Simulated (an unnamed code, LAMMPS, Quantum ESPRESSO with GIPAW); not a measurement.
# NMR parameters of a model of hydrous aluminosilicate glass, Si5Al6Li4H2O22

Aim: build a small model, relax it by DFT, and compute the NMR parameters of every atom, sorted by its surroundings. The system is a hydrous aluminosilicate glass of 39 atoms, Si5Al6Li4H2O22.

## (1) Melt and quench

A glass has no crystal structure to start from, so one is made by melting and cooling.

5 SiO2, 3 Al2O3 and 3 Li2O are placed at random in a cube, melted at 3000 K and cooled at 10 K/ps under a pair potential with partial charges, then annealed from 600 K and put through a short minimisation. The parameters are a working set for making starting structures, not a validated force field for this composition.

File glass.data:

```
glass

39 atoms
4 atom types

0 7.7805 xlo xhi
0 7.7805 ylo yhi
0 7.7805 zlo zhi

Masses

1 28.085 # Si
2 26.982 # Al
3 6.940 # Li
4 15.999 # O

Atoms # charge

1 1 2.4000 4.1976 4.4188 0.9631
2 1 2.4000 7.0280 7.7407 4.2568
3 1 2.4000 5.5900 0.8677 1.1645
4 1 2.4000 7.1030 2.5571 2.3012
5 1 2.4000 4.0767 5.5847 2.7013
6 2 1.8000 2.7086 4.0494 2.6569
7 2 1.8000 0.0194 2.9285 7.5875
8 2 1.8000 2.6308 7.4592 0.5820
9 2 1.8000 1.4010 5.3879 5.3648
10 2 1.8000 2.8834 1.5706 6.8613
11 2 1.8000 6.2030 4.1450 7.3404
12 3 0.6000 0.4615 4.6227 6.9731
13 3 0.6000 5.2063 0.4142 6.9290
14 3 0.6000 2.1594 4.5623 7.7298
15 3 0.6000 4.9857 3.6397 6.0420
16 3 0.6000 2.4132 1.7855 1.0283
17 3 0.6000 3.4109 0.6367 1.9732
18 4 -1.2000 6.9903 1.9627 5.2201
19 4 -1.2000 4.8796 2.3167 0.2123
20 4 -1.2000 5.6856 7.3169 2.6071
21 4 -1.2000 2.8137 6.9466 4.6556
22 4 -1.2000 1.0162 7.1326 2.4098
23 4 -1.2000 4.0818 6.9580 6.4005
24 4 -1.2000 0.8496 0.4193 4.9800
[... 12 lines left out ...]
37 4 -1.2000 0.3849 4.1570 1.4194
38 4 -1.2000 7.4479 7.0801 0.1182
39 4 -1.2000 2.4753 5.5156 1.4846
```

File in.glass:

```
units metal
atom_style charge
boundary p p p
read_data glass.data
pair_style hybrid/overlay coul/dsf 0.25 8.0 pedone 5.5
pair_coeff * * coul/dsf
pair_coeff 1 1 pedone 0 1 1 20 # Si-Si
pair_coeff 1 2 pedone 0 1 1 20 # Si-Al
pair_coeff 1 3 pedone 0 1 1 20 # Si-Li
pair_coeff 1 4 pedone 0.340554 2.0067 2.1 1 # Si-O
pair_coeff 2 2 pedone 0 1 1 20 # Al-Al
pair_coeff 2 3 pedone 0 1 1 20 # Al-Li
pair_coeff 2 4 pedone 0.361581 1.900442 2.164818 0.9 # Al-O
pair_coeff 3 3 pedone 0 1 1 20 # Li-Li
pair_coeff 3 4 pedone 0.001114 3.429506 2.68136 1 # Li-O
pair_coeff 4 4 pedone 0.042395 1.379316 3.618701 22 # O-O
neigh_modify every 1 delay 0 check yes one 4000
minimize 1e-6 1e-6 300 3000
reset_timestep 0
timestep 0.001
velocity all create 3000 253 mom yes rot yes
thermo_style custom step temp pe press vol density
thermo 5000
fix 1 all nvt temp 3000 3000 0.1
run 20000
unfix 1
timestep 0.002
thermo 11250
dump 1 all custom 27000 quench.dump id type xs ys zs
dump_modify 1 sort id
fix 2 all nvt temp 3000 300 0.1
run 135000
unfix 2
undump 1
thermo 2500
fix 3 all npt temp 600 300 0.1 iso 1.0 1.0 1.0
run 15000
unfix 3
fix 4 all box/relax iso 0.0
minimize 1e-10 1e-8 2000 20000
write_dump all custom final.dump id type xs ys zs modify sort id
```

Started as:

```
> lmp -in in.glass -log none -nocite
```

Numbers of over 12 decimals in the logs are rounded to 6 here.

The log of the run:

```text
LAMMPS
  orthogonal box = (0 0 0) to (7.7805 7.7805 7.7805)
  39 atoms
   Step          Temp          E_pair         E_mol          TotEng         Press
         0   0             -229.57232      0             -229.57232      250075.33
        73   0             -503.48795      0             -503.48795     -80349.963
73 steps with 39 atoms
Minimization stats:
  Stopping criterion = linesearch alpha is zero
  Energy initial, next-to-last, final =
     -229.572321715685   -503.48794774356  -503.487947743562
   Step          Temp          PotEng         Press          Volume        Density
         0   3000          -503.48795     -46933.07       471.00175      2.4535517
      5000   3197.671      -490.10789      11220.849      471.00175      2.4535517
     10000   3851.2619     -494.03396     -17384.547      471.00175      2.4535517
     15000   2957.667      -491.96494     -40802.279      471.00175      2.4535517
     20000   2885.8872     -488.95059      16111.986      471.00175      2.4535517
20000 steps with 39 atoms
   Step          Temp          PotEng         Press          Volume        Density
     20000   2885.8872     -488.95059      16111.986      471.00175      2.4535517
     22500   2989.0386     -486.02069     -21136.883      471.00175      2.4535517
     33750   2280.1425     -490.70783      30350.872      471.00175      2.4535517
     45000   2509.0694     -488.78261      61353.808      471.00175      2.4535517
     56250   2330.6292     -495.29122     -8439.413       471.00175      2.4535517
     67500   1766.7126     -495.30852     -35071.216      471.00175      2.4535517
     78750   1735.3464     -495.16352     -16438.142      471.00175      2.4535517
     90000   1287.1151     -497.83008     -1816.2155      471.00175      2.4535517
    101250   1467.3901     -500.97716     -38555.568      471.00175      2.4535517
    112500   891.78927     -501.96918     -29862.162      471.00175      2.4535517
    123750   760.24253     -503.62046     -10513.144      471.00175      2.4535517
    135000   785.97191     -504.23205     -9769.9586      471.00175      2.4535517
    146250   448.24095     -505.47422     -43206.678      471.00175      2.4535517
    155000   263.43486     -506.64682     -23726.386      471.00175      2.4535517
135000 steps with 39 atoms
   Step          Temp          PotEng         Press          Volume        Density
    155000   263.43486     -506.64682     -23726.386      471.00175      2.4535517
    157500   551.28943     -505.29064     -6433.5393      430.72085      2.6830072
    160000   469.42572     -506.10208      8985.7788      446.07316      2.5906673
    162500   431.8878      -506.72349      18276.746      443.76005      2.6041712
    165000   480.62356     -506.24012     -1555.4338      437.19837      2.6432559
    167500   414.91128     -507.01585      10513.598      438.78431      2.6337021
    170000   333.46264     -507.30398     -26079.713      450.80603      2.5634687
15000 steps with 39 atoms
WARNING: Energy due to 1 extra global DOFs will be included in minimizer energies
   Step          Temp          PotEng         Press          Volume        Density
    170000   333.46264     -507.30398     -26079.713      450.80603      2.5634687
    170278   333.46264     -508.52503      4095.4394      441.31392      2.6186057
278 steps with 39 atoms
Minimization stats:
  Stopping criterion = linesearch alpha is zero
  Energy initial, next-to-last, final =
     -507.303981413598  -508.525032847819  -508.525032847819
```

After the quench: 2 Li replaced by H on a nearby oxygen, under-bonded ones first and one H each.

## (2) Relaxing the model

NMR parameters follow bond lengths and angles closely, so the start is relaxed by DFT first. Cell and atoms are free. D3 dispersion is added for the weak contacts.

This step: DFT, PBE-D3(BJ), plane waves, PAW, scalar-relativistic, relaxation; PAW set soft_1 (unnamed code).

File input.yaml:

```yaml
crystal:
  lattice:
    - [7.6134682429, 0.0, 0.0]
    - [0.0, 7.6134682429, 0.0]
    - [0.0, 0.0, 7.6134682429]
  atoms:
    - { symbol: Si, position: [0.851522, 0.697634, 0.994475] }
    - { symbol: Si, position: [0.698123, 0.935573, 0.422176] }
    - { symbol: Si, position: [0.069897, 0.803429, 0.53205] }
    - { symbol: Si, position: [0.882172, 0.100209, 0.077144] }
    - { symbol: Si, position: [0.329309, 0.907197, 0.83334] }
    - { symbol: Al, position: [0.553687, 0.305325, 0.506607] }
    - { symbol: Al, position: [0.1856, 0.423203, 0.637391] }
    - { symbol: Al, position: [0.181665, 0.712511, 0.191725] }
    - { symbol: Al, position: [0.542981, 0.588797, 0.230788] }
    - { symbol: Al, position: [0.842284, 0.373205, 0.777479] }
    - { symbol: Al, position: [0.514837, 0.572846, 0.82068] }
    - { symbol: Li, position: [0.26357, 0.299162, 0.981907] }
    - { symbol: Li, position: [0.177923, 0.348928, 0.292033] }
    - { symbol: Li, position: [0.6317, 0.084878, 0.795981] }
    - { symbol: Li, position: [0.885695, 0.509852, 0.377321] }
    - { symbol: H, position: [0.243547, 0.207083, 0.517862] }
    - { symbol: H, position: [0.17475, 0.113422, 0.141927] }
    - { symbol: O, position: [0.782453, 0.043976, 0.254131] }
    - { symbol: O, position: [0.258833, 0.823871, 0.012807] }
    - { symbol: O, position: [0.002811, 0.286064, 0.649683] }
    - { symbol: O, position: [0.575886, 0.78716, 0.339937] }
    - { symbol: O, position: [0.487187, 0.788166, 0.758049] }
    - { symbol: O, position: [0.173892, 0.89796, 0.687829] }
    - { symbol: O, position: [0.069409, 0.183827, 0.119233] }
    - { symbol: O, position: [0.325249, 0.541982, 0.205756] }
    - { symbol: O, position: [0.789144, 0.23344, 0.946004] }
    - { symbol: O, position: [0.164495, 0.881391, 0.355053] }
    - { symbol: O, position: [0.616596, 0.088938, 0.537061] }
    - { symbol: O, position: [0.868174, 0.905408, 0.972054] }
    - { symbol: O, position: [0.105951, 0.599194, 0.515622] }
    - { symbol: O, position: [0.392074, 0.095863, 0.885588] }
    - { symbol: O, position: [0.645126, 0.622758, 0.018052] }
    - { symbol: O, position: [0.647218, 0.422412, 0.337573] }
    - { symbol: O, position: [0.327695, 0.302993, 0.500861] }
    - { symbol: O, position: [0.959149, 0.651789, 0.169613] }
    - { symbol: O, position: [0.310501, 0.483438, 0.8107] }
    - { symbol: O, position: [0.865622, 0.846639, 0.520952] }
    - { symbol: O, position: [0.921285, 0.577248, 0.842879] }
    - { symbol: O, position: [0.637845, 0.429177, 0.688134] }
  symmetry: { detect: false }
kpoints:
  mp_grid: { grid: [2, 2, 2] }
scf:
  occupations: { method: fermi_dirac, width: 0.05 }
hamiltonian:
  xc: pbe
  dispersion: d3bj
  pseudopotentials: { kind: paw, paw: { folder: soft_1 } }
output:
  forces: true
  stress: true
relax:
  f_tol: 0.04
  max_steps: 160
  escape_saddle: false
  cell: { stress_tol: 0.4, fix: [] }
```

Started as:

```
> dft run input.yaml --threads 4 --pin off --max-ram 16384MiB --backend cpu --events-out ev --progress --plain --runs-dir out
```

The log of the run:

```text
Engine: dft, aarch64-unknown-linux-gnu
Pseudopotentials: kind: paw
Pseudopotential: Si, paw, valence charge 4, recommended cutoff 420 eV (normal), soft_1/Si.paw
Pseudopotential: Al, paw, valence charge 3, recommended cutoff 420 eV (normal), soft_1/Al.paw
Pseudopotential: Li, paw, valence charge 3, recommended cutoff 420 eV (normal), soft_1/Li.paw
Pseudopotential: H, paw, valence charge 1, recommended cutoff 420 eV (normal), soft_1/H.paw
Pseudopotential: O, paw, valence charge 6, recommended cutoff 420 eV (normal), soft_1/O.paw
Functional definition: PBE
  parameter kappa = 0.804
  parameter beta = 0.066725
  exchange = pbe_x(kappa = kappa, mu = beta*pi^2/3)
  correlation = pbe_c(beta = beta)
Crystal: 39 atoms, lattice volume = 441.314 Å³
Basis set: ecut = 420 eV, 8601 PW (Γ), exchange–correlation on 108×108×108 points (8 copies of the dense FFT grid, shifted against one another)
Bands: 131, of which v1, the nominal top of the filled ones, is band 92 counted from 1 (91 counted from 0)
Symmetry: 1 space group operations
k-points: 8
Non-local potential: Si, projectors of the file, l = 0: 2, l = 1: 2, l = 2: 1
Non-local potential: Al, projectors of the file, l = 0: 2, l = 1: 2, l = 2: 1
Non-local potential: Li, projectors of the file, l = 0: 3, l = 1: 2, l = 2: 1
Non-local potential: H, projectors of the file, l = 0: 2, l = 1: 1
Non-local potential: O, projectors of the file, l = 0: 2, l = 1: 2, l = 2: 1
PAW form: soft (Blöchl's): semilocal exchange-correlation on the pseudo side does not see the compensation charge
PAW one-centre angular grid: Si, 110 points (default); XC on 64 Gauss nodes
PAW one-centre angular grid: Al, 110 points (default); XC on 64 Gauss nodes
PAW one-centre angular grid: Li, 110 points (default); XC on 96 Gauss nodes
PAW one-centre angular grid: H, 110 points (default); XC on 64 Gauss nodes
PAW one-centre angular grid: O, 110 points (default); XC on 64 Gauss nodes
Initial density: superposition of atomic densities (chi_scale 0.1, normalization cell, long waves kept (reshape's long-wave potential 0.34 eV rms))
Initial wavefunctions: pseudopotential atomic-orbital guess
Functional: x = pbe(κ = 0.804, μ = 0.219515), c = pbe(β = 0.066725)
SCF iter   1: F=—  HF=-19806.294837 eV  |F-HF|=—  |Δ(HF+E_count)|=         —  Δρ=1.29e-1  dr2=7.28e1  ethr=3.10e-3  ⟨swp⟩=6.0  Hψ=4705  notcnv=0  defer=99
preconditioner: auto → Resta (q_TF=auto, 2.358 Å⁻¹)  ε∞=2.8  [insulator: Δε(μ)=4.805 eV  Ē_g=17.298 eV  σ=0.050 eV  W_gap=1.00  n_scr=92 (ndim 8)  ℏωp=23.4 eV  f_vac=0.011  D(μ)=0.00/eV (n_scr^D=0)  ε∞_Penn≈2.8]
SCF iter   2: F=—  HF=-19786.634662 eV  |F-HF|=—  |Δ(HF+E_count)|=    1.97e1  Δρ=4.55e-2  dr2=5.27e0  ethr=3.10e-3  ⟨swp⟩=3.6  Hψ=2387  notcnv=0  defer=272
SCF iter   3: F=—  HF=-19785.853613 eV  |F-HF|=—  |Δ(HF+E_count)|=   7.81e-1  Δρ=2.21e-2  dr2=1.76e0  ethr=2.87e-3  ⟨swp⟩=2.0  Hψ=1244  notcnv=0  defer=276
SCF iter   4: F=—  HF=-19785.758580 eV  |F-HF|=—  |Δ(HF+E_count)|=   9.50e-2  Δρ=6.80e-3  dr2=1.55e-1  ethr=9.55e-4  ⟨swp⟩=3.0  Hψ=1365  notcnv=0  defer=276
SCF iter   5: F=—  HF=-19785.740322 eV  |F-HF|=—  |Δ(HF+E_count)|=   1.83e-2  Δρ=1.92e-3  dr2=1.45e-2  ethr=8.43e-5  ⟨swp⟩=2.4  Hψ=1957  notcnv=0  defer=272
SCF iter   6: F=—  HF=-19785.754787 eV  |F-HF|=—  |Δ(HF+E_count)|=   1.45e-2  Δρ=7.92e-4  dr2=2.37e-3  ethr=7.89e-6  ⟨swp⟩=2.0  Hψ=1384  notcnv=0  defer=272
SCF iter   7: F=—  HF=-19785.755614 eV  |F-HF|=—  |Δ(HF+E_count)|=   8.28e-4  Δρ=2.86e-4  dr2=3.34e-4  ethr=1.29e-6  ⟨swp⟩=2.0  Hψ=1492  notcnv=0  defer=272
SCF iter   8: F=—  HF=-19785.755867 eV  |F-HF|=—  |Δ(HF+E_count)|=   2.53e-4  Δρ=7.02e-5  dr2=2.59e-5  ethr=1.82e-7  ⟨swp⟩=2.0  Hψ=1374  notcnv=0  defer=272
SCF iter   9: F=—  HF=-19785.756117 eV  |F-HF|=—  |Δ(HF+E_count)|=   2.50e-4  Δρ=5.57e-5  dr2=1.04e-5  ethr=1.41e-8  ⟨swp⟩=2.0  Hψ=1552  notcnv=0  defer=272
[...]
E_kinetic    = 4236.986462
  E_local      = -10907.748464  (includes V_loc(G=0)·N_el)
  E_nonlocal   = 1245.496179
  E_hartree    = 4030.489843
  E_xc         = -2157.969789
  E_vxc        = -2519.736322  (∫ρ·V_xc dr)
  E_paw        = -9070.093677  (= ΣΔE_a)
  E_vpaw       = -1076.339506  (= ΣTr[D̂ρ^β])
  E_aug_tail   = 0.016984  (compensation charges beyond the density's cutoff)
  E_ewald      = -7161.055842
  E_disp       = -5.888714  (pairwise vdW)
  E_smearing   = -0.000000  (= −TS)
  E_closure    = 0.000000  (closes the sum)
  Σ components = -19789.767017   (vs F -19789.767017, Δ=0.00e0)
--- Forces (eV/Å), atoms counted from 1 ---
  atom   1  Si     0.00820164     0.00215744    -0.00119918
  atom   2  Si     0.00455385     0.02275850     0.02127180
  atom   3  Si    -0.00029528     0.00912761    -0.00225172
  atom   4  Si    -0.01946067     0.00252808    -0.01842925
  atom   5  Si     0.00365164     0.00479901     0.03757593
  atom   6  Al     0.01350938     0.01282764     0.00200807
  atom   7  Al    -0.01460006    -0.01056850    -0.01036041
  atom   8  Al    -0.00261388     0.02734342    -0.02162333
  atom   9  Al     0.00526621     0.00561496     0.00355661
  atom  10  Al     0.01914383     0.00441714    -0.02767613
  atom  11  Al     0.01798328    -0.01098558    -0.01239420
  atom  12  Li    -0.00785290    -0.00557909     0.01078953
  atom  13  Li     0.00010705    -0.00158791     0.00386205
  atom  14  Li    -0.01143354    -0.00490034     0.00368495
[...]
atom  35  O      0.00865698    -0.00229773     0.01831232
  atom  36  O     -0.02561288    -0.01520804     0.00882834
  atom  37  O      0.02162015     0.00608170    -0.01502955
  atom  38  O      0.00781862     0.01249160     0.01216381
  atom  39  O     -0.02904246    -0.00063653     0.00085535
  max |Σ_I F_I| component: 4.03e-5 eV/Å
--- Stress (GPa, compression-positive) ---
       -0.060729      -0.006523      -0.003903
       -0.006507      -0.076358      -0.050784
       -0.003902      -0.050773      -0.050595
  P = ⅓ Tr σ = -0.0626 GPa (-0.626 kbar)
--- Relaxed structure (19 steps of the walk, 18 accepted, 2 SCFs on fresh bases) ---
  F+E_penalty+E_count = -19789.76701747 eV   max|allowed force component| = 3.758e-2 eV/Å   (the final SCF, on the basis selected at the relaxed cell)
  cell:  # Å, volume = 450.4801 Å³
    - [7.664438, -0.186159, -0.160848]
    - [-0.186159, 7.368832, -0.297429]
    - [-0.160848, -0.297429, 7.996815]
  atoms:
    - { symbol: Si, position: [0.855235, 0.677521, 1.012713] }
    - { symbol: Si, position: [0.730551, 0.956523, 0.405400] }
    - { symbol: Si, position: [0.088014, 0.807071, 0.534404] }
    - { symbol: Si, position: [0.878121, 0.097996, 0.077572] }
    - { symbol: Si, position: [0.319341, 0.926127, 0.856087] }
    - { symbol: Al, position: [0.554129, 0.304753, 0.504934] }
    - { symbol: Al, position: [0.163647, 0.408545, 0.635276] }
    - { symbol: Al, position: [0.193197, 0.740427, 0.200027] }
    - { symbol: Al, position: [0.542182, 0.588078, 0.226017] }
    - { symbol: Al, position: [0.835890, 0.354835, 0.783796] }
    - { symbol: Al, position: [0.507977, 0.578718, 0.824891] }
    - { symbol: Li, position: [0.270350, 0.316670, 0.965467] }
    - { symbol: Li, position: [0.176679, 0.369970, 0.282335] }
    - { symbol: Li, position: [0.612483, 0.044250, 0.791634] }
    - { symbol: Li, position: [0.858292, 0.559669, 0.396555] }
    - { symbol: H, position: [0.274362, 0.143414, 0.467977] }
    - { symbol: H, position: [0.163206, 0.064320, 0.091505] }
    - { symbol: O, position: [0.815377, 0.090345, 0.269264] }
    - { symbol: O, position: [0.244203, 0.877547, 0.038939] }
    - { symbol: O, position: [-0.016968, 0.263921, 0.648304] }
    - { symbol: O, position: [0.593588, 0.808584, 0.309927] }
    - { symbol: O, position: [0.487105, 0.807703, 0.795352] }
    - { symbol: O, position: [0.153201, 0.885658, 0.719460] }
    - { symbol: O, position: [0.088662, 0.176792, 0.102807] }
    - { symbol: O, position: [0.317899, 0.544816, 0.186748] }
    - { symbol: O, position: [0.778488, 0.221597, 0.950291] }
    - { symbol: O, position: [0.198275, 0.891966, 0.385955] }
    - { symbol: O, position: [0.633220, 0.090778, 0.539778] }
    - { symbol: O, position: [0.852258, 0.893546, 0.983810] }
    - { symbol: O, position: [0.098633, 0.581751, 0.503937] }
    - { symbol: O, position: [0.393108, 0.132206, 0.868606] }
[...]
- { symbol: O, position: [0.967160, 0.646771, 0.184577] }
    - { symbol: O, position: [0.298271, 0.484387, 0.805827] }
    - { symbol: O, position: [0.876875, 0.840473, 0.504276] }
    - { symbol: O, position: [0.931417, 0.568854, 0.854292] }
    - { symbol: O, position: [0.631608, 0.429484, 0.695121] }
[key lines of the parts left out:]
SCF converged after 4 iterations
Free energy (F): -19789.767017 eV
Fermi energy:    5.525864 eV
```

Wall time 2.7 min (4 threads of Arm Neoverse V1, shared host); peak memory 1.6 GiB; 11 min of CPU time.

(Part 1 of 3 ends here.)

[Banner, clock, file and message-heading lines were taken out of the pw.x and gipaw.x logs.]

[Logs are printed without paths, hosts, clocks, repeated set-up lines and the standing remarks that a program may print on its own settings, such as how far it seeks lower states.]

[Hosts, paths, dates, database ids (printed as entryN), source tags and the programs' standing remarks are cut or masked in the printed files.]

[Where a shifted k mesh is named, it is that of the shielding runs; field gradients and relaxations by the unnamed code can have run on the unshifted mesh.]

[This study's Quantum ESPRESSO runs used a patched development version (8.0dev).]
